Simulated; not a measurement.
# How fast states decay through Sc2BiSbO6

Aim: relax a made-up compound, Sc2BiSbO6, and see how good a tunnel barrier it would be. It is built by putting Sb for part of the Bi in the ScBiO3 structure of space group R3c, with the volume rescaled by atomic radii. The parent structure comes from the Materials Project.

Program: an electronic-structure code. Level of theory: PBE DFT, plane waves, PAW files, in the first sound run; inputs show where later runs differ. Results are calculated unless marked as measured.

The structure was built from a prototype and need not be the compound's stable phase.

## (1) Starting point

The structure is trigonal, space group R3 (No. 146). Conventional cell: a = 5.750 Å, b = 5.750 Å, c = 14.575 Å, α = 90.00°, β = 90.00°, γ = 120.00°. Nearest to Sc lie 6 O at 2.06 to 2.21 Å. Sb has 6 O at 2.29 to 2.53 Å nearest. Bi has 6 O at 2.29 to 2.53 Å nearest. Nearest to O lie 2 Sc at 2.06 to 2.21 Å and 1 Sb at 2.29 Å and 1 Bi at 2.53 Å. O has 2 Sc at 2.06 to 2.21 Å and 1 Bi at 2.29 Å and 1 Sb at 2.53 Å nearest. It derives from ScBiO3. Sb for part of the Bi in the ScBiO3 structure of space group R3c. Farther neighbours and most contacts between anions are not listed.

## (2) Relaxing the new crystal

The substituted atoms don't fit the parent's cell, so cell and atoms relax together. A small smearing keeps the run stable in case the gap closes on the way.

Input file input.yaml:

```yaml
crystal:
  lattice:
    - [2.874858852, 1.6598005321, 4.8584757837]
    - [-2.874858852, 1.6598005321, 4.8584757837]
    - [0.0, -3.3196010642, 4.8584757837]
  atoms:
    - { symbol: Sc, position: [0.22052, 0.22052, 0.22052] }
    - { symbol: Sc, position: [0.72052, 0.72052, 0.72052] }
    - { symbol: Sb, position: [0.005769, 0.005769, 0.005769] }
    - { symbol: Bi, position: [0.505769, 0.505769, 0.505769] }
    - { symbol: O, position: [0.427408, 0.878754, 0.045974] }
    - { symbol: O, position: [0.378754, 0.927408, 0.545974] }
    - { symbol: O, position: [0.927408, 0.545974, 0.378754] }
    - { symbol: O, position: [0.878754, 0.045974, 0.427408] }
    - { symbol: O, position: [0.045974, 0.427408, 0.878754] }
    - { symbol: O, position: [0.545974, 0.378754, 0.927408] }
kpoints:
  mp_grid: { grid: [6, 6, 6] }
scf:
  occupations: { method: gaussian, width: 0.03 }
hamiltonian:
  xc: pbe
output:
  forces: true
  stress: true
relax:
  f_tol: 0.02
  max_steps: 60
  cell: {}
```

Started as:

```
$ dft run input.yaml --threads 2 --pin off --max-ram 4096MiB --backend cpu --events-out ev --progress --plain --runs-dir out
```

Numbers of over 12 decimals in the logs are rounded to 6 here.

What it wrote:

```text
Engine: dft, aarch64-unknown-linux-gnu
Pseudopotentials: kind: paw
Pseudopotential: Sc, paw, valence charge 11, recommended cutoff 420 eV (normal), Sc.paw
Pseudopotential: Sb, paw, valence charge 15, recommended cutoff 420 eV (normal), Sb.paw
Pseudopotential: Bi, paw, valence charge 15, recommended cutoff 420 eV (normal), Bi.paw
Pseudopotential: O, paw, valence charge 6, recommended cutoff 420 eV (normal), O.paw
Functional definition: PBE
  parameter kappa = 0.804
  parameter beta = 0.066725
  exchange = pbe_x(kappa = kappa, mu = beta*pi^2/3)
  correlation = pbe_c(beta = beta)
Crystal: 10 atoms, lattice volume = 139.099 Å³
Basis set: ecut = 420 eV, 2729 PW (Γ), exchange–correlation on 80×80×80 points (8 copies of the dense FFT grid, shifted against one another)
Bands: 54, of which v1, the nominal top of the filled ones, is band 44 counted from 1 (43 counted from 0)
Symmetry: 3 space group operations
Space group: R3 (ITA 146), of the structure as read, at distance tolerance 5.2e-5 Å
k-points: 40 of 216 (time reversal used)
Non-local potential: Sc, projectors of the file, l = 0: 3, l = 1: 2, l = 2: 3, l = 3: 1
Non-local potential: Sb, projectors of the file, l = 0: 2, l = 1: 2, l = 2: 2, l = 3: 2
Non-local potential: Bi, projectors of the file, l = 0: 2, l = 1: 2, l = 2: 2, l = 3: 2
Non-local potential: O, projectors of the file, l = 0: 2, l = 1: 2, l = 2: 1
PAW form: soft (Blöchl's): semilocal exchange-correlation on the pseudo side does not see the compensation charge
PAW one-centre angular grid: Sc, 590 points (default); XC on 64 Gauss nodes
PAW one-centre angular grid: Sb, 590 points (default); XC on 64 Gauss nodes
PAW one-centre angular grid: Bi, 590 points (default); XC on 64 Gauss nodes
PAW one-centre angular grid: O, 110 points (default); XC on 64 Gauss nodes
Initial density: superposition of atomic densities (neutral atoms: chi_scale 0, normalization atom), corrected by the library's trained network
Initial wavefunctions: pseudopotential atomic-orbital guess
Functional: x = pbe(κ = 0.804, μ = 0.219515), c = pbe(β = 0.066725)
SCF iter   1: F=—  HF=-26565.547305 eV  |F-HF|=—  |Δ(HF+E_count)|=         —  Δρ=2.18e-3  dr2=5.81e-3  ethr=1.77e-3  ⟨swp⟩=6.0  Hψ=8525  notcnv=0
preconditioner: auto → Resta (q_TF=auto, 2.528 Å⁻¹)  ε∞=3.5  [insulator: Δε(μ)=2.799 eV  Ē_g=18.164 eV  σ=0.030 eV  W_gap=1.00  n_scr=32 (ndim 8)  ℏωp=28.9 eV  f_vac=0.015  D(μ)=0.00/eV (n_scr^D=0)  ε∞_Penn≈3.5]
SCF iter   2: F=—  HF=-26565.547181 eV  |F-HF|=—  |Δ(HF+E_count)|=   1.24e-4  Δρ=1.23e-3  dr2=1.39e-3  ethr=6.61e-6  ⟨swp⟩=2.0  Hψ=4244  notcnv=0  defer=51
SCF iter   3: F=—  HF=-26565.547672 eV  |F-HF|=—  |Δ(HF+E_count)|=   4.91e-4  Δρ=6.24e-4  dr2=5.06e-4  ethr=1.58e-6  ⟨swp⟩=2.0  Hψ=3037  notcnv=0  defer=51
SCF iter   4: F=—  HF=-26565.547655 eV  |F-HF|=—  |Δ(HF+E_count)|=   1.72e-5  Δρ=1.43e-4  dr2=2.57e-5  ethr=5.75e-7  ⟨swp⟩=2.0  Hψ=2981  notcnv=0  defer=51
SCF iter   5: F=—  HF=-26565.547671 eV  |F-HF|=—  |Δ(HF+E_count)|=   1.63e-5  Δρ=6.52e-5  dr2=6.08e-6  ethr=2.92e-8  ⟨swp⟩=2.0  Hψ=3748  notcnv=0  defer=51
SCF iter   6: F=—  HF=-26565.547674 eV  |F-HF|=—  |Δ(HF+E_count)|=   2.76e-6  Δρ=5.99e-5  dr2=4.74e-6  ethr=6.90e-9  ⟨swp⟩=2.0  Hψ=3748  notcnv=0  defer=51
SCF iter   7: F=—  HF=-26565.547674 eV  |F-HF|=—  |Δ(HF+E_count)|=   6.81e-7  Δρ=1.19e-5  dr2=1.84e-7  ethr=5.39e-9  ⟨swp⟩=2.0  Hψ=2804  notcnv=0  defer=51
SCF iter   8: F=-26565.547674 eV  HF=-26565.547674 eV  |F-HF|=1.04e-8  |Δ(HF+E_count)|=   1.27e-7  Δρ=2.55e-6  dr2=8.75e-9  ethr=1.14e-10  ⟨swp⟩=4.9  Hψ=7023  notcnv=0
SCF 1 converged in 8 iterations: F = -26565.547674 eV  dr2 = 8.75e-9
  greatest PAW one-centre occupation: 0.998 electrons in one spin orbital (limit 2), on the Sc atom at site 1 (counted from 0), in its partial waves of l = 0
relax step   1: F+E_penalty+E_count = -26565.54767364 eV  Δ(F+E_penalty+E_count) = +0.000e0 eV  max|allowed force component| = 1.441e0 eV/Å  Δτ_max = 0.0000 Å  P = -1.008 GPa  Ω = 139.099 Å³  (8 SCF iters, dr2 threshold 1.00e-7 eV, accepted)
Crystal: 10 atoms, lattice volume = 138.652 Å³
Initial density: handed on by an earlier stage of this run
Initial wavefunctions: those handed on with the density
iter 1 solved again at ethr=5.70e-5 eV; its pass at ethr=3.10e-3 eV (dr2=5.02e-2 eV) is discarded
SCF iter   1: F=—  HF=-26565.704672 eV  |F-HF|=—  |Δ(HF+E_count)|=         —  Δρ=5.55e-3  dr2=4.92e-2  ethr=5.70e-5  ⟨swp⟩=2.6  Hψ=10702  notcnv=0
preconditioner: auto → Resta (q_TF=auto, 2.529 Å⁻¹)  ε∞=3.5  [insulator: Δε(μ)=2.797 eV  Ē_g=18.269 eV  σ=0.030 eV  W_gap=1.00  n_scr=32 (ndim 8)  ℏωp=28.9 eV  f_vac=0.021  D(μ)=0.00/eV (n_scr^D=0)  ε∞_Penn≈3.5]
SCF iter   2: F=—  HF=-26565.693942 eV  |F-HF|=—  |Δ(HF+E_count)|=   1.07e-2  Δρ=3.01e-3  dr2=1.24e-2  ethr=5.59e-5  ⟨swp⟩=2.5  Hψ=3139  notcnv=0
SCF iter   3: F=—  HF=-26565.691966 eV  |F-HF|=—  |Δ(HF+E_count)|=   1.98e-3  Δρ=1.84e-3  dr2=4.48e-3  ethr=1.41e-5  ⟨swp⟩=2.5  Hψ=3492  notcnv=0
SCF iter   4: F=—  HF=-26565.691126 eV  |F-HF|=—  |Δ(HF+E_count)|=   8.40e-4  Δρ=4.33e-4  dr2=2.13e-4  ethr=5.09e-6  ⟨swp⟩=2.0  Hψ=3221  notcnv=0
SCF iter   5: F=—  HF=-26565.691162 eV  |F-HF|=—  |Δ(HF+E_count)|=   3.57e-5  Δρ=2.37e-4  dr2=7.52e-5  ethr=2.42e-7  ⟨swp⟩=2.0  Hψ=3200  notcnv=0
SCF iter   6: F=—  HF=-26565.691157 eV  |F-HF|=—  |Δ(HF+E_count)|=   5.25e-6  Δρ=7.16e-5  dr2=6.38e-6  ethr=8.54e-8  ⟨swp⟩=2.0  Hψ=3148  notcnv=0
SCF iter   7: F=-26565.691160 eV  HF=-26565.691160 eV  |F-HF|=3.54e-7  |Δ(HF+E_count)|=   3.16e-6  Δρ=1.93e-5  dr2=5.05e-7  ethr=1.14e-9  ⟨swp⟩=3.2  Hψ=8474  notcnv=0
SCF 2 converged in 7 iterations: F = -26565.691160 eV  dr2 = 5.05e-7
relax step   2: F+E_penalty+E_count = -26565.69116042 eV  Δ(F+E_penalty+E_count) = -1.435e-1 eV  max|allowed force component| = 5.831e-1 eV/Å  Δτ_max = 0.0888 Å  P = +0.503 GPa  Ω = 138.652 Å³  energy of the carried Pulay correction = +1.484e-3 eV  (7 SCF iters, dr2 threshold 1.00e-6 eV, accepted)
Crystal: 10 atoms, lattice volume = 139.945 Å³
iter 1 solved again at ethr=1.76e-5 eV; its pass at ethr=3.10e-3 eV (dr2=1.55e-2 eV) is discarded
SCF iter   1: F=—  HF=-26565.741831 eV  |F-HF|=—  |Δ(HF+E_count)|=         —  Δρ=3.79e-3  dr2=1.52e-2  ethr=1.76e-5  ⟨swp⟩=2.6  Hψ=10246  notcnv=0
preconditioner: auto → Resta (q_TF=auto, 2.525 Å⁻¹)  ε∞=3.5  [insulator: Δε(μ)=2.758 eV  Ē_g=18.222 eV  σ=0.030 eV  W_gap=1.00  n_scr=32 (ndim 8)  ℏωp=28.8 eV  f_vac=0.026  D(μ)=0.00/eV (n_scr^D=0)  ε∞_Penn≈3.5]
SCF iter   2: F=—  HF=-26565.739437 eV  |F-HF|=—  |Δ(HF+E_count)|=   2.39e-3  Δρ=2.07e-3  dr2=3.77e-3  ethr=1.73e-5  ⟨swp⟩=2.1  Hψ=3030  notcnv=0
[...]
relax step   7: F+E_penalty+E_count = -26565.82623176 eV  Δ(F+E_penalty+E_count) = -3.560e-3 eV  max|allowed force component| = 1.421e-1 eV/Å  Δτ_max = 0.0364 Å  P = +0.475 GPa  Ω = 145.192 Å³  energy of the carried Pulay correction = -1.978e-2 eV  (7 SCF iters, dr2 threshold 1.00e-6 eV, accepted)
relax step   8: F+E_penalty+E_count = -26565.82533357 eV  Δ(F+E_penalty+E_count) = +8.982e-4 eV  max|allowed force component| = 1.595e-1 eV/Å  Δτ_max = 0.0148 Å  P = -0.321 GPa  Ω = 146.109 Å³  energy of the carried Pulay correction = -2.268e-2 eV  (6 SCF iters, dr2 threshold 1.00e-6 eV, accepted)
relax step   9: F+E_penalty+E_count = -26565.82588833 eV  Δ(F+E_penalty+E_count) = -5.548e-4 eV  max|allowed force component| = 6.097e-2 eV/Å  Δτ_max = 0.0122 Å  P = +0.104 GPa  Ω = 146.121 Å³  energy of the carried Pulay correction = -2.272e-2 eV  (5 SCF iters, dr2 threshold 1.00e-6 eV, accepted)
relax step  10: F+E_penalty+E_count = -26565.82668461 eV  Δ(F+E_penalty+E_count) = -7.963e-4 eV  max|allowed force component| = 5.083e-2 eV/Å  Δτ_max = 0.0069 Å  P = +0.008 GPa  Ω = 145.948 Å³  energy of the carried Pulay correction = -2.217e-2 eV  (6 SCF iters, dr2 threshold 2.32e-7 eV, accepted)
relax step  11: F+E_penalty+E_count = -26565.82645960 eV  Δ(F+E_penalty+E_count) = +2.250e-4 eV  max|allowed force component| = 5.149e-3 eV/Å  Δτ_max = 0.0033 Å  P = +0.001 GPa  Ω = 146.104 Å³  energy of the carried Pulay correction = -2.267e-2 eV  (5 SCF iters, dr2 threshold 1.61e-7 eV, accepted)
relax step  12: F+E_penalty+E_count = -26565.85687654 eV  Δ(F+E_penalty+E_count) = -3.042e-2 eV  max|allowed force component| = 4.062e-3 eV/Å  Δτ_max = 0.0000 Å  P = +0.349 GPa  Ω = 146.104 Å³  stress off target by 3.49e-1 GPa  SCF on the basis re-selected at this cell (its energy is not comparable with the rows above)  (8 SCF iters)
relax step  13: F+E_penalty+E_count = -26565.85514401 eV  Δ(F+E_penalty+E_count) = +1.733e-3 eV  max|allowed force component| = 1.830e-2 eV/Å  Δτ_max = 0.0103 Å  P = +0.018 GPa  Ω = 146.956 Å³  energy of the carried Pulay correction = -2.819e-3 eV  (6 SCF iters, dr2 threshold 3.05e-7 eV, accepted)
relax step  14: F+E_penalty+E_count = -26565.85415942 eV  Δ(F+E_penalty+E_count) = +9.846e-4 eV  max|allowed force component| = 2.311e-2 eV/Å  Δτ_max = 0.0082 Å  P = -0.032 GPa  Ω = 147.291 Å³  energy of the carried Pulay correction = -3.947e-3 eV  (9 SCF iters, accepted)
relax step  15: F+E_penalty+E_count = -26565.85381242 eV  Δ(F+E_penalty+E_count) = +3.470e-4 eV  max|allowed force component| = 2.966e-2 eV/Å  Δτ_max = 0.0142 Å  P = +0.084 GPa  Ω = 147.395 Å³  energy of the carried Pulay correction = -4.304e-3 eV  (7 SCF iters, dr2 threshold 3.34e-8 eV, accepted)
relax step  16: F+E_penalty+E_count = -26565.85382993 eV  Δ(F+E_penalty+E_count) = -1.751e-5 eV  max|allowed force component| = 5.758e-3 eV/Å  Δτ_max = 0.0060 Å  P = -0.019 GPa  Ω = 147.441 Å³  energy of the carried Pulay correction = -4.464e-3 eV  (5 SCF iters, dr2 threshold 5.50e-8 eV, accepted)
iter 1 solved again at ethr=9.27e-8 eV; its pass at ethr=3.10e-3 eV (dr2=8.16e-5 eV) is discarded
SCF iter   1: F=—  HF=-26565.858068 eV  |F-HF|=—  |Δ(HF+E_count)|=         —  Δρ=1.19e-4  dr2=1.66e-6  ethr=9.27e-8  ⟨swp⟩=3.1  Hψ=14920  notcnv=0
preconditioner: auto → Resta (q_TF=auto, 2.503 Å⁻¹)  ε∞=3.4  [insulator: Δε(μ)=3.100 eV  Ē_g=18.193 eV  σ=0.030 eV  W_gap=1.00  n_scr=44 (ndim 8)  ℏωp=28.0 eV  f_vac=0.054  D(μ)=0.00/eV (n_scr^D=0)  ε∞_Penn≈3.4]
SCF iter   2: F=—  HF=-26565.858341 eV  |F-HF|=—  |Δ(HF+E_count)|=   2.73e-4  Δρ=5.90e-5  dr2=6.19e-7  ethr=1.89e-9  ⟨swp⟩=2.0  Hψ=3525  notcnv=0
SCF iter   3: F=—  HF=-26565.858385 eV  |F-HF|=—  |Δ(HF+E_count)|=   4.40e-5  Δρ=2.71e-5  dr2=8.28e-8  ethr=7.04e-10  ⟨swp⟩=2.0  Hψ=2882  notcnv=0
SCF iter   4: F=—  HF=-26565.858396 eV  |F-HF|=—  |Δ(HF+E_count)|=   1.09e-5  Δρ=1.38e-6  dr2=2.08e-9  ethr=9.41e-11  ⟨swp⟩=2.0  Hψ=3200  notcnv=0
SCF iter   5: F=—  HF=-26565.858396 eV  |F-HF|=—  |Δ(HF+E_count)|=   1.44e-9  Δρ=1.02e-6  dr2=1.46e-9  ethr=2.36e-12  ⟨swp⟩=2.0  Hψ=3216  notcnv=0
SCF iter   6: F=—  HF=-26565.858396 eV  |F-HF|=—  |Δ(HF+E_count)|=  2.44e-10  Δρ=2.57e-7  dr2=1.00e-10  ethr=1.00e-12  ⟨swp⟩=3.4  Hψ=8478  notcnv=0
SCF iter   7: F=-26565.858396 eV  HF=-26565.858396 eV  |F-HF|=7.28e-12  |Δ(HF+E_count)|=  1.60e-10  Δρ=6.26e-8  dr2=5.53e-12  ethr=1.00e-12  ⟨swp⟩=4.0  Hψ=6524  notcnv=0
SCF 17 converged in 7 iterations: F = -26565.858396 eV  dr2 = 5.53e-12
relax step  17: F+E_penalty+E_count = -26565.85839556 eV  Δ(F+E_penalty+E_count) = -4.566e-3 eV  max|allowed force component| = 5.828e-3 eV/Å  Δτ_max = 0.0000 Å  P = +0.001 GPa  Ω = 147.441 Å³  stress off target by 1.14e-3 GPa  SCF on the basis re-selected at this cell (its energy is not comparable with the rows above)  (7 SCF iters)
basis re-selected at this cell: Δ(F+E_penalty+E_count) = -4.566e-3 eV, ΔP = +0.020 GPa vs the last step (what re-selecting the basis moved, of the pressure what is left beyond the Pulay correction that the steps carried, after the strain that the cell walked since its last selection, with what the two solves' SCF thresholds leave and, on support functions, any second-order correction that the steps lacked; it is no m [...]
SCF converged after 7 iterations
Free energy (F): -26565.858396 eV
Harris-Foulkes:  -26565.858396 eV  (|F-HF|=7.28e-12)
Internal energy: -26565.858396 eV  (E = F + TS)
E sigma→0 (E₀):  -26565.858396 eV
Fermi energy:    9.502463 eV
--- Per-component energies (eV) ---
  E_band       = -612.428711
  E_kinetic    = 2084.116243
  E_local      = -6951.343209  (includes V_loc(G=0)·N_el)
  E_nonlocal   = 1371.791805
  E_hartree    = 2587.503337
  E_xc         = -945.964379
  E_vxc        = -1069.754841  (∫ρ·V_xc dr)
  E_paw        = -18094.810788  (= ΣΔE_a)
  E_vpaw       = -1222.259466  (= ΣTr[D̂ρ^β])
  E_aug_tail   = 0.014038  (compensation charges beyond the density's cutoff)
  E_ewald      = -6617.165443
  E_smearing   = -0.000000  (= −TS)
  E_closure    = 0.000000  (closes the sum)
  Σ components = -26565.858396   (vs F -26565.858396, Δ=0.00e0)
--- Forces (eV/Å), atoms counted from 1 ---
  atom   1  Sc    -0.00000000     0.00000000    -0.00301969
  atom   2  Sc    -0.00000000     0.00000000    -0.00376348
  atom   3  Sb    -0.00000000     0.00000000     0.00508577
  atom   4  Bi    -0.00000000     0.00000000     0.00582786
  atom   5  O      0.00006959    -0.00098074    -0.00107431
  atom   6  O      0.00115662    -0.00071961    -0.00030224
  atom   7  O     -0.00120151    -0.00064185    -0.00030224
  atom   8  O     -0.00088414     0.00043011    -0.00107431
  atom   9  O      0.00081455     0.00055063    -0.00107431
  atom  10  O      0.00004489     0.00136146    -0.00030224
  max |Σ_I F_I| component: 8.04e-7 eV/Å
--- Stress (GPa, compression-positive) ---
        0.001141      -0.000000       0.000000
        0.000000       0.001141       0.000000
        0.000000       0.000000       0.000572
  P = ⅓ Tr σ = 0.0010 GPa (0.010 kbar)
--- Relaxed structure (15 steps of the walk, 15 accepted, 2 SCFs on fresh bases) ---
  F+E_penalty+E_count = -26565.85839556 eV   max|allowed force component| = 5.828e-3 eV/Å   (the final SCF, on the basis selected at the relaxed cell)
  cell:  # Å, volume = 147.4413 Å³
    - [2.922995, 1.687592, 4.981640]
    - [-2.922995, 1.687592, 4.981640]
    - [0, -3.375184, 4.981640]
  atoms:
    - { symbol: Sc, position: [0.224033, 0.224033, 0.224033] }
    - { symbol: Sc, position: [0.717566, 0.717566, 0.717566] }
    - { symbol: Sb, position: [0.022266, 0.022266, 0.022266] }
    - { symbol: Bi, position: [0.513337, 0.513337, 0.513337] }
    - { symbol: O, position: [0.415964, 0.907662, 0.012185] }
    - { symbol: O, position: [0.412507, 0.923822, 0.507505] }
    - { symbol: O, position: [0.923822, 0.507505, 0.412507] }
    - { symbol: O, position: [0.907662, 0.012185, 0.415964] }
    - { symbol: O, position: [0.012185, 0.415964, 0.907662] }
    - { symbol: O, position: [0.507505, 0.412507, 0.923822] }
```

The job ended after 3.9 min (2 threads of Arm Neoverse V2, shared host; peak memory 0.6 GiB; 7.8 min of CPU time).

Relaxation path:

```tsv
step	energy less that of the first step (eV)	largest force component (eV/Å)	pressure (GPa)	volume (Å³)
1	0.0000	1.4406	-1.01	139.10
2	-0.1435	0.5831	0.50	138.65
3	-0.1913	0.4211	0.00	139.94
4	-0.2401	0.2515	-0.02	142.09
5	-0.2653	0.1500	-0.27	143.61
6	-0.2750	0.2221	0.04	145.06
7	-0.2786	0.1421	0.48	145.19
8	-0.2777	0.1595	-0.32	146.11
9	-0.2782	0.0610	0.10	146.12
10	-0.2790	0.0508	0.01	145.95
11	-0.2788	0.0051	0.00	146.10
12*	-0.3092	0.0041	0.35	146.10
13	-0.3075	0.0183	0.02	146.96
14	-0.3065	0.0231	-0.03	147.29
15	-0.3061	0.0297	0.08	147.40
16	-0.3062	0.0058	-0.02	147.44
17*	-0.3107	0.0058	0.00	147.44
```

Relaxation steps marked * repeat the geometry before them on a plane-wave basis chosen anew for their cell, so energy and pressure can jump there.

The run keeps the 3 symmetry operations that it works with, so distortions that break them were not tested.

```tsv
conventional cell, symmetrised	before	after	change
a (Å)	5.750	5.846	+1.7 %
b (Å)	5.750	5.846	+1.7 %
c (Å)	14.575	14.945	+2.5 %
volume (Å³/atom)	13.91	14.74	+6.0 %
```

The atoms that moved most (Å, as changes of fractional coordinates times the final cell):

```tsv
atom	dx	dy	dz	length
Sb3	0.000	0.000	0.247	0.247
O10	-0.211	0.004	-0.041	0.215
O6	0.109	0.181	-0.041	0.215
O7	0.102	-0.185	-0.041	0.215
O9	-0.065	-0.174	-0.081	0.203
O5	-0.118	0.144	-0.081	0.203
O8	0.183	0.030	-0.081	0.203
Bi4	0.000	0.000	0.113	0.113
```

This step gave:

```yaml
free_energy: -26565.8584 eV
fermi_energy: 9.502 eV
pressure: 9.52e-4 GPa
```

The largest force component on a free atom ends at 0.0058 eV/Å.

(Part 1 of 2 ends here.)

[Logs are printed without paths, hosts, clocks, repeated set-up lines and the standing remarks that a program may print on its own settings, such as how far it seeks lower states.]

[Hosts, paths, dates, database ids (printed as entryN), source tags and the programs' standing remarks are cut or masked in the printed files.]
